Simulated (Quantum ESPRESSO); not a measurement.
# Strain and the band edges of KCuBr2 (invented, CuAu-ordered zincblende type), part 2 of 3

Aim: how do the band edges of KCuBr2 (invented, CuAu-ordered zincblende type) move and split under small strains? The cell was relaxed beforehand at this level; its volume lies 12.5 % under that of the starting entry.

Quantum ESPRESSO 7.5; DFT PBEsol, scalar-relativistic, plane waves, GBRV ultrasoft pseudopotentials.

So far. Step 2 (Ground state): At this level the gap is 1.26 eV on the k-mesh of the self-consistent run, which can miss the band edges. Step 3 (Effective masses): The refined gap is 1.214 eV, 41 meV under the value on the ground-state mesh, which misses an extremum.

## 8. Ground state of the strained cell: along x, +1 %

A stretch along x gives the potentials and stresses for that axis.

The cell differs from the one that the last finished run ended in (a 4.288 → 4.374 Å, b 4.288 → 4.331 Å, c 6.690 → 6.758 Å).

relax.in reads:

```
 &control
    calculation='relax',
    prefix='x',
    outdir='./tmp',
    pseudo_dir='./pseudo',
    tprnfor=.true.,
    tstress=.true.,
    forc_conv_thr=1.5d-04,
    etot_conv_thr=1.0d-06,
    nstep=40,
 /
 &system
    ibrav=0,
    nat=4,
    ntyp=3,
    ecutwfc=45.0,
    ecutrho=270.0,
    occupations='fixed',
    nbnd=23,
 /
 &electrons
    conv_thr=1.0d-10,
    mixing_beta=0.7,
    electron_maxstep=100,
 /
 &ions
 /
ATOMIC_SPECIES
 K      39.0983  K.upf
 Cu     63.5460  Cu.upf
 Br     79.9040  Br.upf
CELL_PARAMETERS angstrom
     4.374316158    0.000000000    0.000000000
     0.000000000    4.331006097    0.000000000
     0.000000000    0.000000000    6.757714634
ATOMIC_POSITIONS crystal
 K      0.000000000   0.000000000   0.000000000
 Cu     0.500000000   0.500000000   0.500000000
 Br     0.000000000   0.500000000   0.326277765
 Br     0.500000000   0.000000000   0.673722235
K_POINTS automatic
 4 4 4 0 0 0
```

On the command line:

```
OMP_NUM_THREADS=1 mpirun -n 4 pw.x -nk 4 -in relax.in > relax.out
```

The program printed:

```text
[banner, memory and clock lines left out]
Program PWSCF v.7.5

     Message from routine setup:
     using ibrav=0 with symmetry is DISCOURAGED, use correct ibrav instead

     G-vector sticks info

     bravais-lattice index     =            0
     lattice parameter (alat)  =       8.2663  a.u.
     unit-cell volume          =     863.9635 (a.u.)^3
     number of atoms/cell      =            4
     number of atomic types    =            3
     number of electrons       =        42.00
[...]
bfgs converged in   7 scf cycles and   6 bfgs steps
     (criteria: energy <  1.0E-06 Ry, force <  1.5E-04 Ry/Bohr)

     End of BFGS Geometry Optimization

     Final energy             =    -541.7076471384 Ry

     File ./tmp/x.bfgs deleted, as requested
Begin final coordinates

ATOMIC_POSITIONS (crystal)
[...]
Br               0.0000000000        0.5000000000        0.3279337125
Br               0.5000000000        0.0000000000        0.6735449485
End final coordinates

     XML data file, charge density, pseudopotentials, collected wavefunctions
[key lines of the parts left out:]
!    total energy              =    -541.70764714 Ry
convergence has been achieved in  11 iterations
```

Elapsed: 2.7 min, on 4 MPI ranks of Arm Neoverse V2, shared host; peak memory 0.15 GiB; 11 min of CPU time.

Step by step:

```
step  energy less that of the first step (eV)  largest force (eV/Å)
   1                                   0.0000                0.0505
   2                                  -0.0001                0.0461
   3                                  -0.0001                0.0405
   4                                  -0.0002                0.0326
   5                                  -0.0003                0.0208
   6                                  -0.0004                0.0049
   7                                  -0.0004                0.0035
```

The atoms that moved most (Å):

```
atom     dx     dy      dz  length
 Br3  0.000  0.000   0.011   0.011
  K1  0.000  0.000  -0.005   0.005
```

Final coordinates:

```cif
data_structure
_symmetry_space_group_name_H-M 'P 1'
_symmetry_Int_Tables_number 1
_cell_length_a 4.3743
_cell_length_b 4.3310
_cell_length_c 6.7577
_cell_angle_alpha 90.000
_cell_angle_beta 90.000
_cell_angle_gamma 90.000
_cell_volume 128.03
loop_
_atom_site_label
_atom_site_type_symbol
_atom_site_fract_x
_atom_site_fract_y
_atom_site_fract_z
_atom_site_occupancy
K1 K 0.00000 0.00000 0.99919 1
Cu2 Cu 0.50000 0.50000 0.49933 1
Br3 Br 0.00000 0.50000 0.32793 1
Br4 Br 0.50000 0.00000 0.67354 1
```

First to last step the energy falls by 0.000 eV; the largest move, 0.011 Å, is that of Br3.

## 9. Strained cell: along x, +1 %

bands.in reads:

```
 &control
  verbosity = 'high'
    calculation='bands',
    prefix='x',
    outdir='./tmp',
    pseudo_dir='./pseudo',
 /
 &system
  nbnd = 28
    ibrav=0,
    nat=4,
    ntyp=3,
    ecutwfc=45.0,
    ecutrho=270.0,
    occupations='fixed',
 /
 &electrons
  diago_full_acc = .true.
  diago_thr_init = 1.0d-9
    conv_thr=1.0d-10,
    mixing_beta=0.7,
    electron_maxstep=100,
 /
 ATOMIC_SPECIES
 K      39.0983  K.upf
 Cu     63.5460  Cu.upf
 Br     79.9040  Br.upf
CELL_PARAMETERS angstrom
     4.374316158    0.000000000    0.000000000
     0.000000000    4.331006097    0.000000000
     0.000000000    0.000000000    6.757714634
ATOMIC_POSITIONS crystal
 K      0.000000000   0.000000000  -0.000808534
 Cu     0.500000000   0.500000000   0.499329873
 Br     0.000000000   0.500000000   0.327933712
 Br     0.500000000   0.000000000   0.673544948
K_POINTS crystal
 3
   0.000000000  0.000000000  0.000000000 1
  -0.082134001 -0.082134001  0.000000000 1
  -0.082134001  0.082134001  0.000000000 1
```

On the command line:

```
OMP_NUM_THREADS=1 mpirun -n 4 pw.x -nk 4 -in bands.in > bands.out
```

The program printed:

```text
[banner, memory and clock lines left out]
Program PWSCF v.7.5

     Atomic positions and unit cell read from directory:
     ./tmp/x.save/

     Message from routine setup:
     using ibrav=0 with symmetry is DISCOURAGED, use correct ibrav instead

     Message from routine divide_et_impera:
     suboptimal parallelization: some nodes have no k-points

     G-vector sticks info

     bravais-lattice index     =            0
     lattice parameter (alat)  =       8.2663  a.u.
     unit-cell volume          =     863.9635 (a.u.)^3
     number of atoms/cell      =            4
[...]
-9.9122  -9.6494  -0.3943  -0.0156  -0.0103   0.5150   1.1627   1.2232
     2.7487   2.9004   3.6943   3.7141   3.7349   4.9866   6.9347   8.3760
     8.8451  10.4958  11.1964  11.2152

          k =-0.0821-0.0830 0.0000 (  4413 PWs)   bands (ev):

[...]
8.8764  10.4023  10.9048  11.1577

          k =-0.0821 0.0830 0.0000 (  4413 PWs)   bands (ev):

[...]
-9.9120  -9.6581  -0.4535  -0.0353  -0.0184   0.5200   1.0748   1.2243
     2.7806   2.8890   3.5435   3.6068   3.7907   5.3016   7.1385   8.5225
     8.8764  10.4023  10.9048  11.1577

     XML data file, pseudopotentials, collected wavefunctions
```

Elapsed: 4.3 s, on 4 MPI ranks; peak memory 0.15 GiB.

From the highest filled level of the list; bands 1 to 21 are filled. Levels at the listed points:

```
     k1       k2  k3  band 19 (eV)  band 20 (eV)  band 21 (eV)  band 22 (eV)  band 23 (eV)  band 24 (eV)
      0        0   0       -0.0964       -0.0766       -0.0558         1.196         3.144         4.585
-0.0821  -0.0821   0       -0.2472       -0.1839             0         1.511         3.348         4.732
-0.0821   0.0821   0       -0.2472       -0.1839             0         1.511         3.348         4.732
```

## 10. Ground state of the strained cell: along x, -1 %

The same strain reversed: the difference of the two runs gives the linear term.

The cell differs from the one that the last finished run ended in (a 4.374 → 4.288 Å).

relax.in: that of step 8 with these lines changed.

```diff
@@ -32,3 +32,3 @@
 CELL_PARAMETERS angstrom
-     4.374316158    0.000000000    0.000000000
+     4.287696036    0.000000000    0.000000000
      0.000000000    4.331006097    0.000000000
```

On the command line:

```
OMP_NUM_THREADS=1 mpirun -n 4 pw.x -nk 4 -in relax.in > relax.out
```

The program printed:

```text
[banner, memory and clock lines left out]
Program PWSCF v.7.5

     Message from routine setup:
     using ibrav=0 with symmetry is DISCOURAGED, use correct ibrav instead

     G-vector sticks info

     bravais-lattice index     =            0
     lattice parameter (alat)  =       8.1026  a.u.
     unit-cell volume          =     846.8553 (a.u.)^3
     number of atoms/cell      =            4
     number of atomic types    =            3
     number of electrons       =        42.00
[...]
bfgs converged in   7 scf cycles and   6 bfgs steps
     (criteria: energy <  1.0E-06 Ry, force <  1.5E-04 Ry/Bohr)

     End of BFGS Geometry Optimization

     Final energy             =    -541.7074370161 Ry

     File ./tmp/x.bfgs deleted, as requested
Begin final coordinates

ATOMIC_POSITIONS (crystal)
[...]
Br               0.0000000000        0.5000000000        0.3246157706
Br               0.5000000000        0.0000000000        0.6737473741
End final coordinates

     XML data file, charge density, pseudopotentials, collected wavefunctions
[key lines of the parts left out:]
!    total energy              =    -541.70743702 Ry
convergence has been achieved in   8 iterations
```

The job ended after 2.7 min (4 MPI ranks; peak memory 0.15 GiB; 11 min of CPU time).

The steps of the relaxation:

```
step  energy less that of the first step (eV)  largest force (eV/Å)
   1                                   0.0000                0.0545
   2                                  -0.0001                0.0485
   3                                  -0.0002                0.0429
   4                                  -0.0003                0.0337
   5                                  -0.0004                0.0200
   6                                  -0.0005                0.0041
   7                                  -0.0005                0.0037
```

The atoms that moved most (Å):

```
atom     dx     dy      dz  length
 Br3  0.000  0.000  -0.011   0.011
 Cu2  0.000  0.000   0.006   0.006
  K1  0.000  0.000   0.005   0.005
```

The relaxed structure:

```xyz
4
Lattice="4.2877 0.0000 0.0000 0.0000 4.3310 0.0000 0.0000 0.0000 6.7577" Properties=species:S:1:pos:R:3 pbc="T T T"
K     0.0000    0.0000    0.0055
Cu    2.1438    2.1655    3.3845
Br    0.0000    2.1655    2.1937
Br    2.1438    0.0000    4.5530
```

From the first step to the last the energy fell by 0.000 eV, and the largest move was 0.011 Å (Br3).

## 11. Strained cell: along x, -1 %

bands.in: that of step 9 with these lines changed.

```diff
@@ -28,3 +28,3 @@
 CELL_PARAMETERS angstrom
-     4.374316158    0.000000000    0.000000000
+     4.287696036    0.000000000    0.000000000
      0.000000000    4.331006097    0.000000000
@@ -32,6 +32,6 @@
 ATOMIC_POSITIONS crystal
- K      0.000000000   0.000000000  -0.000808534
- Cu     0.500000000   0.500000000   0.499329873
- Br     0.000000000   0.500000000   0.327933712
- Br     0.500000000   0.000000000   0.673544948
+ K      0.000000000   0.000000000   0.000807726
+ Cu     0.500000000   0.500000000   0.500829129
+ Br     0.000000000   0.500000000   0.324615771
+ Br     0.500000000   0.000000000   0.673747374
 K_POINTS crystal
```

On the command line:

```
OMP_NUM_THREADS=1 mpirun -n 4 pw.x -nk 4 -in bands.in > bands.out
```

The program printed:

```text
[banner, memory and clock lines left out]
Program PWSCF v.7.5

     Atomic positions and unit cell read from directory:
     ./tmp/x.save/

     Message from routine setup:
     using ibrav=0 with symmetry is DISCOURAGED, use correct ibrav instead

     Message from routine divide_et_impera:
     suboptimal parallelization: some nodes have no k-points

     G-vector sticks info

     bravais-lattice index     =            0
     lattice parameter (alat)  =       8.1026  a.u.
     unit-cell volume          =     846.8553 (a.u.)^3
     number of atoms/cell      =            4
[...]
-9.7217  -9.4501  -0.3092   0.1195   0.1225   0.6358   1.3061   1.3667
     2.8884   3.0400   3.8733   3.8937   3.9073   5.1792   7.0768   8.6128
     9.0303  10.6850  11.4129  11.4320

          k =-0.0821-0.0813 0.0000 (  4327 PWs)   bands (ev):

[...]
9.0437  10.5998  11.1077  11.3707

          k =-0.0821 0.0813 0.0000 (  4327 PWs)   bands (ev):

[...]
-9.7218  -9.4591  -0.3557   0.0968   0.1021   0.6421   1.2137   1.3656
     2.9211   3.0285   3.7224   3.7842   3.9546   5.5014   7.2939   8.7819
     9.0437  10.5998  11.1077  11.3707

     XML data file, pseudopotentials, collected wavefunctions
```

Run time: 4.3 s. Hardware: 4 MPI ranks; peak memory 0.15 GiB; 17 s of CPU time.

From the highest filled level of the list; bands 1 to 21 are filled. Levels at the listed points:

```
     k1       k2  k3  band 19 (eV)  band 20 (eV)  band 21 (eV)  band 22 (eV)  band 23 (eV)  band 24 (eV)
      0        0   0       -0.0813        -0.061       -0.0473         1.225         3.122         4.658
-0.0821  -0.0821   0       -0.2322       -0.1704             0         1.547         3.339         4.827
-0.0821   0.0821   0       -0.2322       -0.1704             0         1.547         3.339         4.827
```

## 12. Ground state of the strained cell: along z, +1 %

A stretch along z gives the potentials and stresses for that axis.

The cell differs from the one that the last finished run ended in (a 4.288 → 4.331 Å, c 6.758 → 6.825 Å).

relax.in: that of step 10 with these lines changed.

```diff
@@ -32,5 +32,5 @@
 CELL_PARAMETERS angstrom
-     4.287696036    0.000000000    0.000000000
+     4.331006097    0.000000000    0.000000000
      0.000000000    4.331006097    0.000000000
-     0.000000000    0.000000000    6.757714634
+     0.000000000    0.000000000    6.825291780
 ATOMIC_POSITIONS crystal
```

On the command line:

```
OMP_NUM_THREADS=1 mpirun -n 4 pw.x -nk 4 -in relax.in > relax.out
```

The program printed:

```text
[banner, memory and clock lines left out]
Program PWSCF v.7.5

     Message from routine setup:
     using ibrav=0 with symmetry is DISCOURAGED, use correct ibrav instead

     G-vector sticks info

     bravais-lattice index     =            0
     lattice parameter (alat)  =       8.1844  a.u.
     unit-cell volume          =     863.9635 (a.u.)^3
     number of atoms/cell      =            4
     number of atomic types    =            3
     number of electrons       =        42.00
[...]
(criteria: energy <  1.0E-06 Ry, force <  1.5E-04 Ry/Bohr)

     End of BFGS Geometry Optimization

     Final energy             =    -541.7076472720 Ry
Begin final coordinates

ATOMIC_POSITIONS (crystal)
K                0.0000000000        0.0000000000        0.0000000000
Cu               0.5000000000        0.5000000000        0.5000000000
Br               0.0000000000        0.5000000000        0.3262777650
Br               0.5000000000        0.0000000000        0.6737222350
End final coordinates

     XML data file, charge density, pseudopotentials, collected wavefunctions
[key lines of the parts left out:]
!    total energy              =    -541.70764727 Ry
convergence has been achieved in  21 iterations
```

It took 30 s on 4 MPI ranks; peak memory 0.15 GiB; 2 min of CPU time.

## 13. Strained cell: along z, +1 %

bands.in: that of step 11 with these lines changed.

```diff
@@ -28,10 +28,10 @@
 CELL_PARAMETERS angstrom
-     4.287696036    0.000000000    0.000000000
+     4.331006097    0.000000000    0.000000000
      0.000000000    4.331006097    0.000000000
-     0.000000000    0.000000000    6.757714634
+     0.000000000    0.000000000    6.825291780
 ATOMIC_POSITIONS crystal
- K      0.000000000   0.000000000   0.000807726
- Cu     0.500000000   0.500000000   0.500829129
- Br     0.000000000   0.500000000   0.324615771
- Br     0.500000000   0.000000000   0.673747374
+ K      0.000000000   0.000000000   0.000000000
+ Cu     0.500000000   0.500000000   0.500000000
+ Br     0.000000000   0.500000000   0.326277765
+ Br     0.500000000   0.000000000   0.673722235
 K_POINTS crystal
```

On the command line:

```
OMP_NUM_THREADS=1 mpirun -n 4 pw.x -nk 4 -in bands.in > bands.out
```

The program printed:

```text
[banner, memory and clock lines left out]
Program PWSCF v.7.5

     Atomic positions and unit cell read from directory:
     ./tmp/x.save/

     Message from routine setup:
     using ibrav=0 with symmetry is DISCOURAGED, use correct ibrav instead

     Message from routine divide_et_impera:
     suboptimal parallelization: some nodes have no k-points

     G-vector sticks info

     bravais-lattice index     =            0
     lattice parameter (alat)  =       8.1844  a.u.
     unit-cell volume          =     863.9635 (a.u.)^3
     number of atoms/cell      =            4
[...]
-9.9359  -9.6685  -0.4144   0.0129   0.0129   0.5162   1.2101   1.2101
     2.7711   2.9129   3.7331   3.7331   3.7526   4.9914   6.9425   8.4326
     8.7923  10.4433  11.2072  11.2072

          k =-0.0821-0.0821 0.0000 (  4419 PWs)   bands (ev):

[...]
8.8445  10.3686  10.9136  11.1514

          k =-0.0821 0.0821 0.0000 (  4419 PWs)   bands (ev):

[...]
-9.9350  -9.6772  -0.4609  -0.0104  -0.0068   0.5227   1.0954   1.2332
     2.8025   2.9020   3.5770   3.6341   3.8010   5.3090   7.1534   8.5650
     8.8445  10.3686  10.9136  11.1514

     XML data file, pseudopotentials, collected wavefunctions
```

It took 4.4 s on 4 MPI ranks; peak memory 0.15 GiB; 17 s of CPU time.

From the highest filled level of the list; bands 1 to 21 are filled. Levels at the listed points:

```
     k1       k2  k3  band 19 (eV)  band 20 (eV)  band 21 (eV)  band 22 (eV)  band 23 (eV)  band 24 (eV)
      0        0   0       -0.0679       -0.0679       -0.0484          1.19         3.142         4.632
-0.0821  -0.0821   0       -0.2239       -0.1669             0         1.508         3.353         4.764
-0.0821   0.0821   0       -0.2239       -0.1669             0         1.508         3.353         4.764
```

## 14. Ground state of the strained cell: along z, -1 %

The opposite sign, so that central differences cancel the even orders.

The cell differs from the one that the last finished run ended in (c 6.825 → 6.690 Å).

relax.in: that of step 12 with these lines changed.

```diff
@@ -34,3 +34,3 @@
      0.000000000    4.331006097    0.000000000
-     0.000000000    0.000000000    6.825291780
+     0.000000000    0.000000000    6.690137488
 ATOMIC_POSITIONS crystal
```

On the command line:

```
OMP_NUM_THREADS=1 mpirun -n 4 pw.x -nk 4 -in relax.in > relax.out
```

The program printed:

```text
[banner, memory and clock lines left out]
Program PWSCF v.7.5

     Message from routine setup:
     using ibrav=0 with symmetry is DISCOURAGED, use correct ibrav instead

     G-vector sticks info

     bravais-lattice index     =            0
     lattice parameter (alat)  =       8.1844  a.u.
     unit-cell volume          =     846.8553 (a.u.)^3
     number of atoms/cell      =            4
     number of atomic types    =            3
     number of electrons       =        42.00
[...]
bfgs converged in   4 scf cycles and   3 bfgs steps
     (criteria: energy <  1.0E-06 Ry, force <  1.5E-04 Ry/Bohr)

     End of BFGS Geometry Optimization

     Final energy             =    -541.7074255262 Ry

     File ./tmp/x.bfgs deleted, as requested
Begin final coordinates

ATOMIC_POSITIONS (crystal)
[...]
Br               0.0000000000        0.5000000000        0.3263406847
Br               0.5000000000        0.0000000000        0.6736593153
End final coordinates

     XML data file, charge density, pseudopotentials, collected wavefunctions
[key lines of the parts left out:]
!    total energy              =    -541.70742553 Ry
convergence has been achieved in   7 iterations
```

Elapsed: 57 s, on 4 MPI ranks; peak memory 0.15 GiB; 3.8 min of CPU time.

[end of part 2 of 3]

[Launcher and loader lines and one remark on files are left out of these logs.]

[Logs are printed without paths, hosts, clocks, repeated set-up lines and the standing remarks that a program may print on its own settings, such as how far it seeks lower states.]

[Hosts, paths, dates, database ids (printed as entryN), source tags and the programs' standing remarks are cut or masked in the printed files.]
